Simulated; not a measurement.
**Effective band structure of PbHgF4 (Hg on 50 % of the Pb sites, one arrangement)**

How much of the parent's band structure survives the second element in PbHgF4 (Hg on 50 % of the Pb sites, one arrangement)?

Method: DFT, PBEsol, plane-wave PAW, default files, scalar-relativistic, in the first sound run; inputs show where later runs differ.

Most raw output is cut from this account.

The structure was built from a prototype and need not be the compound's stable phase.

## Step 1: The structure

It takes space group P4/mmm (No. 123, tetragonal). The conventional cell has a = 4.089 Å, b = 4.089 Å, c = 5.782 Å, α = 90.00°, β = 90.00°, γ = 90.00°. Nearest to Hg lie 8 F at 2.50 Å. Nearest to Pb lie 8 F at 2.50 Å. F has 2 Hg at 2.50 Å and 2 Pb at 2.50 Å nearest. It derives from PbF2. How the cell was made: substitutional alloy; site: Pb; solute: Hg; fraction 0.5; sites picked by the rule 'clustered', which a small cell need not show; lattice typed at the start. Farther neighbours and most contacts between anions are not listed.

## Step 2: Relaxation

Atoms near a foreign or missing neighbour move off the ideal sites, so they are relaxed first.

The input, input.yaml:

```yaml
crystal:
  lattice:
    - [5.782075, 0.0, 0.0]
    - [0.0, 5.782075, 0.0]
    - [0.0, 0.0, 5.782075]
  atoms:
    - { symbol: Hg, position: [0.0, 0.0, 0.0] }
    - { symbol: Hg, position: [0.5, 0.5, 0.0] }
    - { symbol: Pb, position: [0.5, 0.0, 0.5] }
    - { symbol: Pb, position: [0.0, 0.5, 0.5] }
    - { symbol: F, position: [0.75, 0.75, 0.75] }
    - { symbol: F, position: [0.25, 0.25, 0.75] }
    - { symbol: F, position: [0.25, 0.75, 0.25] }
    - { symbol: F, position: [0.75, 0.25, 0.25] }
    - { symbol: F, position: [0.25, 0.25, 0.25] }
    - { symbol: F, position: [0.75, 0.75, 0.25] }
    - { symbol: F, position: [0.75, 0.25, 0.75] }
    - { symbol: F, position: [0.25, 0.75, 0.75] }
kpoints:
  mp_grid: { grid: [4, 4, 4] }
scf:
  occupations: { method: fermi_dirac, width: 0.02 }
  n_extra_bands: 11
hamiltonian:
  xc: pbesol
  pseudopotentials: { kind: paw }
output:
  forces: true
relax:
  f_tol: 0.04
  max_steps: 40
```

Started as:

```console
$ dft run input.yaml --threads 8 --pin off --max-ram 12288MiB --backend cpu --events-out ev --progress --plain --runs-dir out
```

Run time: 8.8 s. Hardware: 8 threads of Intel Xeon at 2.80GHz (Skylake/Cascade Lake), shared host; peak memory 1 GiB.

Relaxation path:

```tsv
step	energy less that of the first step (eV)	largest force component (eV/Å)
1	0.0000	0.5254
2	-0.0192	0.5142
3	-0.1517	0.0131
4	-0.1517	0.0131
```

Forces are held to the 32 operations that the run works with; a distortion that breaks them can't arise in this run.

The atoms that moved most (Å):

```tsv
atom	dx	dy	dz	length
F6	0.000	0.000	0.073	0.073
F5	0.000	0.000	0.073	0.073
F11	0.000	0.000	0.073	0.073
F12	0.000	0.000	0.073	0.073
F9	0.000	0.000	-0.073	0.073
F10	0.000	0.000	-0.073	0.073
F8	0.000	0.000	-0.073	0.073
F7	0.000	0.000	-0.073	0.073
```

This step gave:

- free energy: -57249.5137 eV
- Fermi energy: 6.660 eV
- gap by band count: 1.723 eV
- symmetry operations: 32

The relaxation ends 13 meV an atom lower, with a largest force component of 0.013 eV/Å.

## Step 3: Effective bands

The supercell folds the bands of 4 small cells together. Projecting each state on the small cell's wave vectors undoes that and gives the initial-state part of what angle-resolved photoemission maps, without matrix elements.

The input, input.yaml:

```yaml
crystal:
  lattice:
    - [5.782075, 0.0, 0.0]
    - [0.0, 5.782075, 0.0]
    - [0.0, 0.0, 5.782075]
  atoms:
    - { symbol: Hg, position: [0.0, 0.0, 0.0] }
    - { symbol: Hg, position: [0.5, 0.5, 0.0] }
    - { symbol: Pb, position: [0.5, 0.0, 0.5] }
    - { symbol: Pb, position: [0.0, 0.5, 0.5] }
    - { symbol: F, position: [0.75, 0.75, 0.7626718351] }
    - { symbol: F, position: [0.25, 0.25, 0.7626718351] }
    - { symbol: F, position: [0.25, 0.75, 0.2373281649] }
    - { symbol: F, position: [0.75, 0.25, 0.2373281649] }
    - { symbol: F, position: [0.25, 0.25, 0.2373281649] }
    - { symbol: F, position: [0.75, 0.75, 0.2373281649] }
    - { symbol: F, position: [0.75, 0.25, 0.7626718351] }
    - { symbol: F, position: [0.25, 0.75, 0.7626718351] }
kpoints:
  mp_grid: { grid: [4, 4, 4] }
scf:
  occupations: { method: fermi_dirac, width: 0.02 }
  n_extra_bands: 11
hamiltonian:
  xc: pbesol
  pseudopotentials: { kind: paw }
output:
  forces: true
  stress: true
  efg: { contact_densities: true }
  dos:
    projected: true
    de: 0.05
    e_range: [-30, 12]
    method: { smearing: { sigma: 0.1, scheme: gaussian } }
  eigenstates:
    kpoints:
      - [0.0, 0.0, 0.0]
      - [0.0, 0.1, 0.0]
      - [0.0, 0.2, 0.0]
      - [0.0, 0.3, 0.0]
      - [0.0, 0.4, 0.0]
      - [0.0, 0.5, 0.0]
      # [... 33 more points ...]
      - [0.25, 0.0, 0.0]
      - [0.125, 0.0, 0.0]
    e_range: [-9.0, 7.0]
    unfold: { supercell_matrix: [[-1, 1, 1], [1, -1, 1], [1, 1, -1]] }
  write_density: true
  write_potential: true
  elf: true
  volumetric_format: npy
```

Wall time 5.9 s (8 threads); peak memory 1.2 GiB.

Numbers from this step:

- pressure: -3.070 GPa
- gap on the k-mesh: 1.723 eV
- zero of energy: valence-band maximum
- share of occupied states in no projected shell: 0.004 of the occupied states in the window

A(k,E), total over k along the path and E. Zero: valence-band maximum.

Ten even steps from '0' (0.0 eV⁻¹) to '9' (5.7 eV⁻¹), each cell a mean:
```
012100000001100010110000022000
000110000121001100001111000100
000012221100000000000111100022
000000000000000000000000000000
000000101000000000000000000000
000010000000000000000011110000
000000000010000000000000000000
000000000000000000000000000000
000000000000000000000000000000
000000000000000000000000000000
000011111100010000000111100011
111201111111112211121111112101
244445565432222332432222223246
975311001233345789773221223320
122321000113442111214666543200
002124544332111100011011011235
221233455424343222223444432245
334443212332222333332222234321
000000000000000000000000000000
000000000011100000000011111000
000000111000000000000000000011
000000000000000000000000000000
```
Columns: k along the path (Å⁻¹) from 0 to 4.88 (not evenly spaced); rows upwards: E (eV) from -7.83 to 7.01.

Peaks of A(k,E) at the labelled points: for each region the eleven nearest the zero at most, each over 6 % of that point's highest, and the highest may be left out; weight and spread sum the levels within three half widths or 0.3 eV, so near peaks share levels. Peaks of the spectral function, the first 40 of 63 rows:

```tsv
point	weight on	E (eV)	A (1/eV)	weight near the peak	rms spread of levels (eV)
Γ	total	-5.11	7.506	1.745	0.12
Γ	total	-4.85	4.026	1.745	0.12
Γ	total	-4.11	3.679	1.018	0.074
Γ	total	-3.97	3.491	1.051	0.096
Γ	total	-2.41	4.744	0.667	0
Γ	total	-2.07	21.72	3.972	0.022
Γ	total	-1.55	5.652	0.894	0.025
Γ	total	-0.93	4.759	0.752	0
X	total	-5.09	3.181	0.5	0
X	total	-4.51	3.32	0.5	0
X	total	-4.11	7.527	1.5	0.041
X	total	-3.73	9.193	3	0.138
X	total	-3.57	4.204	2.5	0.083
X	total	-1.63	7.631	2.5	0.153
X	total	-1.35	6.48	2	0.145
X	total	-0.93	3.306	0.5	0
X	total	-0.05	3.163	0.5	0
X	total	3.97	3.197	0.5	0
X	total	5.17	6.241	1	0
U	total	-4.31	3.595	2.042	0.213
U	total	-4.05	3.759	1.056	0.128
U	total	-3.29	6.081	1.932	0.098
U	total	-3.07	5.575	1.932	0.098
U	total	-2.11	5.628	0.874	0
U	total	-1.79	3.465	1.138	0.065
U	total	-1.65	4.98	1.738	0.175
U	total	-1.35	4.048	0.6	0
U	total	-1.05	2.897	0.429	0
U	total	-0.11	2.984	0.464	0
U	total	3.67	3.209	0.515	0
K	total	-3.61	2.217	0.305	0
K	total	-3.27	8.181	1.673	0.028
K	total	-2.51	2.077	0.339	0.099
K	total	-2.09	4.177	1.443	0.081
K	total	-1.99	5.533	1.966	0.132
K	total	-1.87	2.803	1.924	0.128
K	total	-1.75	3.852	1.446	0.106
K	total	-1.31	3.723	0.554	0
K	total	-0.95	3.908	0.821	0.064
K	total	-0.83	1.987	0.821	0.064
```

Edge weights, by row:

```tsv
state (among the solved points)	E (eV)	k1	k2	k3	weight
valence top	0	0	0.5	0	0.25
valence top	0	0.5	0.5	0.5	0.25
valence top	0	0	0	0.5	0.25
valence top	0	0.5	0	0	0.25
conduction bottom	2.39	0.5938	0.6875	0.0938	0.749
conduction bottom	2.39	0.0938	0.1875	0.0938	0.251
```

The DOS has structure finer than the step of the table below, so its rows give means over 1 eV, whole bins alone (the curve runs from -23.0 to 8.80 eV). Peaks (eV: height): total -20.8: 39.4, -14.4: 81.3, -4.2: 23.1, -2.9: 22.7; F 2p -2.9: 18.7, -2.4: 13.7, -1.8: 19.8, -1.4: 13.6; Hg 5d -5.0: 12.7, -4.3: 14.0, -3.1: 4.16, -1.0: 3.75; Pb 6s -6.2: 6.00, -0.1: 2.75; Pb 6p 5.5: 5.05, 5.9: 5.53, 6.6: 5.38, 7.2: 5.44.

* holds the states left over by the projection beside any projected weight of its own. Table of DOS by E, zero at the valence-band maximum; means over each step; 7 of 9 lines; values in states/eV/cell:

```tsv
E (eV)	total	F 2p	Hg 5d	Pb 6s	Pb 6p	Hg 6s	Hg 6p*
-22	1.8e-4	0	0	0	0	1.1e-5	0
-21	15.8	0.00989	0.0661	0.0754	0.480	0.122	0.00152
-20	0.165	9.3e-5	4.2e-4	8.4e-6	4.1e-4	3.8e-6	0
-19	0	0	0	0	0	0	0
-18	0	0	0	0	0	0	0
-17	0	0	0	0	0	0	0
-16	0	0	0	0	0	0	0
-15	1.36	0.00565	7.9e-5	1.8e-5	1.3e-4	4.1e-5	0
-14	18.6	0.0811	0.00140	2.6e-4	0.00170	3.4e-4	2.0e-5
-13	0	0	0	0	0	0	0
-12	0	0	0	0	0	0	0
-11	0	0	0	0	0	0	0
-10	0	0	0	0	0	0	0
-9	0	0	0	0	0	0	0
-8	0	0	0	0	0	0	0
-7	0.515	0.192	0.0202	0.298	0.00110	5.4e-4	3.0e-4
-6	3.48	1.18	0.0601	2.15	0.0140	0.0171	0.00470
-5	11.7	3.94	7.30	0.0251	0.158	0.246	0.0196
-4	12.5	3.96	7.47	0.146	0.124	0.707	0.0365
-3	15.5	12.4	1.91	0.0301	0.799	0.0894	0.199
-2	15.5	13.8	1.11	0.0278	0.281	0.0225	0.113
-1	9.71	7.37	1.99	0.201	0.0367	0.0292	0.0480
0	3.08	2.06	0.0407	0.940	0.00776	0.00763	0.0163
1	1.6e-4	3.0e-5	0	0	3.2e-5	8.3e-5	2.3e-6
2	0.526	0.130	0.00148	0.0151	0.0548	0.287	0.00694
3	2.59	0.719	0.00473	0.0415	0.170	1.54	0.0247
4	0.888	0.247	3.5e-4	0.00107	0.0298	0.586	0.0116
5	1.15	0.161	0.00210	0.00312	0.846	0.0530	0.0349
6	5.32	0.597	0.00885	0.0240	4.05	0.227	0.222
7	4.72	0.515	0.00256	0.00756	3.86	0.0405	0.220
8	1.03	0.107	1.6e-4	2.5e-4	0.719	6.7e-4	0.198
```

Simulated valence spectra by photon energy, shown to 13 eV, since a deeper line would dwarf them at some energies; the 100 % can be that line's tail at the edge; this run's widths, added to any smearing of the DOS itself: Gaussian 0.15 eV, Lorentzian 0.05 eV. The intensity by binding energy, zero at the valence-band maximum; values in % of the maximum within 13 eV:

```tsv
binding energy (eV)	21.2 eV	40.8 eV	60 eV	1486.7 eV	5950 eV
-1.0	0.293	0.187	0.247	0.103	0.102
-0.5	0.561	0.334	0.454	0.170	0.181
0.0	15.1	7.38	11.0	3.00	4.44
0.5	12.0	6.21	9.08	2.56	3.24
1.0	62.2	42.6	53.6	24.4	22.0
1.5	69.0	43.6	57.6	20.7	17.8
2.0	84.3	45.9	66.7	12.2	8.12
2.5	73.8	41.8	58.4	15.4	12.5
3.0	96.6	59.0	78.5	27.7	24.5
3.5	25.5	15.5	20.7	7.42	6.85
4.0	56.7	60.9	60.2	62.0	62.4
4.5	81.8	84.9	85.2	83.8	83.4
5.0	85.3	85.9	87.5	82.2	81.2
5.5	2.30	2.19	2.29	2.07	2.11
6.0	6.81	3.18	4.53	3.58	6.38
6.5	9.94	4.80	6.77	4.63	8.14
7.0	0.465	0.335	0.408	0.311	0.394
7.5	0.224	0.195	0.229	0.181	0.200
8.0	0.155	0.149	0.177	0.141	0.150
8.5	0.117	0.125	0.151	0.122	0.128
9.0	0.0928	0.113	0.138	0.115	0.119
9.5	0.0760	0.108	0.134	0.115	0.119
10.0	0.0636	0.110	0.139	0.123	0.126
10.5	0.0542	0.119	0.153	0.139	0.143
11.0	0.0468	0.138	0.179	0.167	0.173
11.5	-	0.172	0.226	0.214	0.223
12.0	-	0.234	0.311	0.299	0.313
12.5	-	0.358	0.478	0.465	0.488
```

Maxima picked by a test of local sharpness, so broad peaks and shoulders can be missing; peaks within 0.45 eV of a curve's cut are left out. Valence peaks, by row, the first 40 of 52 rows:

```tsv
photon energy (eV)	binding energy (eV)	height (% of the maximum within 13 eV)	main shell	its share (%)
21.2	6.228	18.85	F 2p	74.18
21.2	4.928	92.19	Hg 5d	62.28
21.2	4.228	95.99	Hg 5d	66.61
21.2	2.928	99.48	F 2p	85.39
21.2	2.478	75.06	F 2p	88.01
21.2	1.828	100	F 2p	93.56
21.2	1.378	80.04	F 2p	80.19
21.2	1.078	70.13	F 2p	77.2
21.2	0.1779	26.59	F 2p	91.15
40.8	20.83	15.5	F 2s	81.95
40.8	14.38	445.2	Pb 5d	99.81
40.8	6.228	8.523	F 2p	82.09
40.8	4.928	92.48	Hg 5d	81.37
40.8	4.278	100	Hg 5d	85
40.8	3.028	59.19	F 2p	65.28
40.8	2.478	42.63	F 2p	77.53
40.8	1.828	55.13	F 2p	84.92
40.8	1.378	52.56	F 2p	61.1
40.8	1.078	47.9	F 2p	56.56
40.8	0.1779	13.02	F 2p	93.16
60	20.83	44.13	F 2s	92.92
60	14.38	598.1	Pb 5d	99.77
60	6.228	12.4	F 2p	86.51
60	4.928	94.4	Hg 5d	72.07
60	4.228	100	Hg 5d	75.78
60	2.928	79.41	F 2p	82.03
60	2.478	59.43	F 2p	85.24
60	1.828	79.51	F 2p	90.24
60	1.378	67.81	F 2p	72.58
60	1.078	60.37	F 2p	68.77
60	0.1779	19.48	F 2p	95.39
1487	20.83	121.5	F 2s	96.72
1487	14.38	589	Pb 5d	99.85
1487	6.228	8.986	Pb 6s	68.1
1487	4.928	88.37	Hg 5d	96.54
1487	4.278	100	Hg 5d	96.37
1487	3.078	30.92	Hg 5d	80.08
1487	2.478	15.74	Hg 5d	66.34
1487	1.778	15.73	Hg 5d	58.07
1487	1.328	28.02	Hg 5d	83.35
```

The intensity has structure finer than the step of the table below, so its rows give means over 1 eV, whole bins alone (the curve runs from -23.0 to 1.40 eV). Peaks (eV: height): F K -1.9: 99.7; F K, E along x -1.9: 101; F K, E along y -1.9: 101; F K, E along z -2.9: 96.9, -1.6: 106.

Shapes are the site's partial DOS without matrix elements, which overweights lines from ligand s bands. The intensity by emission energy less the core level's binding energy, zero at the valence-band maximum; means over each step; values in % of the unpolarised maximum:

```tsv
emission energy less the core level's binding energy (eV)	F K	F K, E along x	F K, E along y	F K, E along z
-22	0.0328	0.0325	0.0325	0.0334
-21	0.0871	0.0813	0.0813	0.0988
-20	0.0471	0.0456	0.0456	0.0499
-19	0.0426	0.0424	0.0424	0.0428
-18	0.0483	0.0483	0.0483	0.0485
-17	0.0566	0.0565	0.0565	0.0568
-16	0.0711	0.0710	0.0710	0.0714
-15	0.258	0.259	0.259	0.258
-14	0.478	0.461	0.461	0.513
-13	0.121	0.120	0.120	0.123
-12	0.136	0.136	0.136	0.136
-11	0.171	0.171	0.171	0.172
-10	0.229	0.228	0.228	0.229
-9	0.329	0.329	0.329	0.331
-8	0.559	0.558	0.558	0.560
-7	3.28	3.38	3.38	3.10
-6	8.91	7.91	7.91	10.9
-5	27.0	28.9	28.9	23.2
-4	33.2	32.8	32.8	34.1
-3	80.1	79.0	79.0	82.5
-2	93.1	93.4	93.4	92.4
-1	53.7	53.6	53.6	53.8
0	15.4	15.8	15.8	14.5
```

Electrostatic potential energy in the ac plane at fractional y = 0.000, with atoms of Hg and Pb within 0.2 Å of it. With pseudopotentials it is smooth inside the atoms' cores, unlike the true potential.

Ten even steps from '_' (-36 eV) to '@' (12 eV), each cell a mean:
```
____--%%@@@@@@@@@@@@@@@@@@**..__
__::**%%@@@@@@@@@@@@@@@@@@%%==..
**##%%@@@@@@@@@@@@@@@@@@@@@@%%**
@@@@@@@@@@@@@@@@@@@@@@@@@@@@@@@@
@@@@@@@@@@@@%%####%%%%@@@@@@@@@@
@@@@@@@@@@%%++::..--##%%@@@@@@@@
@@@@@@@@%%**......__--%%@@@@@@@@
@@@@@@@@%%++__::--....##@@@@@@@@
@@@@@@@@%%++__..::..::##@@@@@@@@
@@@@@@@@@@##--____..++%%@@@@@@@@
@@@@@@@@@@%%##++++**%%@@@@@@@@@@
@@@@@@@@@@@@@@%%%%%%@@@@@@@@@@@@
##%%@@@@@@@@@@@@@@@@@@@@@@@@%%%%
--==##@@@@@@@@@@@@@@@@@@@@%%**--
____==%%@@@@@@@@@@@@@@@@@@##::__
____--##@@@@@@@@@@@@@@@@@@**____
```
Columns run along a (5.8 Å; values clipped at the 3rd and 97th percentile), rows up along c (5.8 Å). Atoms in or near the plane, at fractional coordinates: Hg at (0.00, 0.00), Pb at (0.50, 0.50).

Valence density in the ac plane at fractional y = 0.000, with atoms of Hg and Pb within 0.2 Å of it. It is the smooth field of the valence electrons, not physical close to the nuclei.

Ten steps, logarithmic in the rise over the least value, from '_' (0 e/Å³) to '@' (15 e/Å³), each cell a mean:
```
@@%%++::________________..--##@@
##**--..________________..::++##
==--....__________________..::--
....________________________....
__________....::::::..__________
__________..--==++==::..________
________..::++####**==::________
________..--**%%%%##++::________
________..--**##%%##==::________
________..::==****++--..________
__________..::----::....________
____________........____________
::::..____________________....::
**++::..__________________..--++
%%##++::________________..--**%%
@@%%**::________________..==##@@
```
Columns run along a (5.8 Å), rows up along c (5.8 Å). Atoms in or near the plane, at fractional coordinates: Hg at (0.00, 0.00), Pb at (0.50, 0.50).

ELF in the ac plane at fractional y = 0.000, with atoms of Hg and Pb within 0.2 Å of it. It is the smooth field of the valence electrons, not physical close to the nuclei.

Ten even steps from '0' (0.00) to '9' (0.69), each cell a mean:
```
8752100000001468
7641000000001257
4320000000000124
2100000111000011
0000012453100000
0000035666410000
0000255213641000
0001364001652000
0000354102641000
0000146445520000
0000014565310000
1000001232000001
3210000000000013
6531000000000246
7752000000001367
9863100000001478
```
Columns run along a (5.8 Å), rows up along c (5.8 Å). Atoms in or near the plane, at fractional coordinates: Hg at (0.00, 0.00), Pb at (0.50, 0.50).

Recipe: projected DOS times atomic cross section and asymmetry factor (unpolarised light, 54.7° from the beam), occupied states only, Fermi edge at 20 K, a Lorentzian width of 0.05 eV growing by 0 eV per eV of binding energy, and a resolution of 0.15 eV. Curves are cut 10 eV under the photon energy, above any shell that the free atom's threshold puts out of reach, or at the lower edge of the window: 11.2 eV at 21.2 eV, 23 eV at 40.8 eV, 23 eV at 60 eV, 23 eV at 1486.7 eV and 23 eV at 5950 eV. A star in tables and legends marks shells that hold the states left over by the projection (0.4 % of the filled ones), a stand-in for orbitals that the files don't project on. Matrix elements of the solid and inelastic losses aren't modelled, nor non-dipole terms, which matter above 3 keV.

Share of each shell in the spectrum's area (%), by photon energy:

```tsv
shell	21.2 eV	40.8 eV	60 eV	1486.7 eV	5950 eV
Hg 5d	29.2	32.6	23.0	35.2	36.9
Pb 6s	0.9	0.0	0.1	1.2	2.9
Pb 5d	0.0	36.3	38.0	45.8	50.6
F 2s	0.0	1.6	3.9	13.7	7.6
F 2p	68.7	29.3	35.0	3.5	0.5
```

Cross sections used, in Mb an electron:

```tsv
shell	21.2 eV	40.8 eV	60 eV	1486.7 eV	5950 eV
Hg 5d	1.9	4.1	1.6	0.0028	1.1e-4
Pb 6s	0.31	0.029	0.020	4.9e-4	4.6e-5
Pb 5d	-	4.5	2.6	0.0037	1.5e-4
F 2s	-	0.25	0.35	0.0014	3.0e-5
F 2p	2.0	1.6	1.1	1.3e-4	6.9e-7
```

States with weight above 0.08 nearest the zero at Γ of the zone, within the window kept, -6.7 to 7.0 eV (levels that the program groups as degenerate share a row):

```tsv
E (eV)	weight, total
-4.85	0.59
-4.11	0.52
-3.96	0.50
-2.40	0.67
-2.07	0.94
-2.06	1.96
-2.02	1.08
-1.55	0.83
-0.94	0.75
2.47	0.20
```

States with weight above 0.08 nearest the zero at X of the zone, within the window kept, -6.7 to 7.0 eV (levels that the program groups as degenerate share a row):

```tsv
E (eV)	weight, total
-3.80	0.50
-3.78	0.50
-3.72	1.00
-3.56	0.50
-1.69	0.50
-1.64	0.50
-1.62	0.50
-1.34	1.00
-0.92	0.50
-0.06	0.50
```

States with weight above 0.08 nearest the zero at U of the zone, within the window kept, -6.7 to 7.0 eV (levels that the program groups as degenerate share a row):

```tsv
E (eV)	weight, total
-3.20	0.10
-3.13	0.24
-3.07	0.73
-2.10	0.87
-1.79	0.30
-1.79	0.12
-1.66	0.72
-1.35	0.60
-1.04	0.43
-0.11	0.46
```

States with weight above 0.08 nearest the zero at K of the zone, within the window kept, -6.7 to 7.0 eV (levels that the program groups as degenerate share a row):

```tsv
E (eV)	weight, total
-3.22	0.78
-2.51	0.30
-2.09	0.48
-1.99	0.71
-1.86	0.21
-1.75	0.52
-1.31	0.55
-0.96	0.58
-0.81	0.24
2.72	0.71
```

The largest force component on a free atom is 0.013 eV/Å, so the atoms are at rest for these settings too.

(Continued in part 2 of 2.)

[Logs are printed without paths, hosts, clocks, repeated set-up lines and the standing remarks that a program may print on its own settings, such as how far it seeks lower states.]

[Hosts, paths, dates, database ids (printed as entryN), source tags and the programs' standing remarks are cut or masked in the printed files.]

[Maps of the electrostatic potential energy from the program leave out the sawtooth potential of an applied field or a dipole correction, so their vacuum need not be flat; work functions include it.]
